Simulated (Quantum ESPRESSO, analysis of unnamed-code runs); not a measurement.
Computed results, one entry a study. Some values are withheld and marked by numbers in brackets.

### Si (Fd-3m):O_i (0), modes by finite differences (Quantum ESPRESSO)

The cell holds 65 atoms: 64 Si and 1 O. Its edges and angles: a = 10.803 Å, b = 10.803 Å, c = 10.803 Å, α = 90.0°, β = 90.0°, γ = 90.0°. It derives from Si. Nearest the centre at fractional (0.438, 0.438, 0.562): O65 at 0.43 Å, Si57 at 1.57 Å, Si16 at 1.58 Å, Si23 at 2.99 Å, Si27 at 2.99 Å, Si61 at 3.06 Å, Si12 at 3.06 Å, Si38 at 3.12 Å.

```yaml
method: Quantum ESPRESSO plane-wave DFT, LDA-PW92, JTH 2.0 LDA potentials; relaxation of all atoms of a defect supercell at fixed charge in a uniform background (and 2 further levels or steps)
program: Quantum ESPRESSO 7.5 and analysis of the unnamed code runs 0.2.0
settings_of_one_run: cutoff 489.805 eV, 139 bands, potential files Si: Si.LDA_PW-JTH.UPF, O: O.LDA_PW-JTH.UPF, valence Si: 4.0, O: 6.0 e, potential kinds Si: paw, O: paw
cost: 31 runs, 19 min in all on 4 MPI ranks of Arm Neoverse V1, shared host (the runs of this entry)
notes: The program’s warnings: negative rho. Limits: harmonic modes at zero temperature, one cell at the zone centre, and LDA-PW92’s own bond lengths, which move frequencies by a few per cent; hydrogen in a bridge or a short hydrogen bond is strongly anharmonic, and modes on the outer displaced atoms depend on the cut.
atoms_displaced: 5
highest_modes: [1]
highest_mode_lies_on: O65, share 0.79
```

**Question.** What are the withheld values?

[1] highest modes (O_i (bond centre)): 1078, 601, 480 (2 modes), 395 cm⁻¹. The highest mode lies at 1078 cm⁻¹, with a share of 0.79 on O65.

[Logs are printed without paths, hosts, clocks, repeated set-up lines and the standing remarks that a program may print on its own settings, such as how far it seeks lower states.]

[Hosts, paths, dates, database ids (printed as entryN), source tags and the programs' standing remarks are cut or masked in the printed files.]
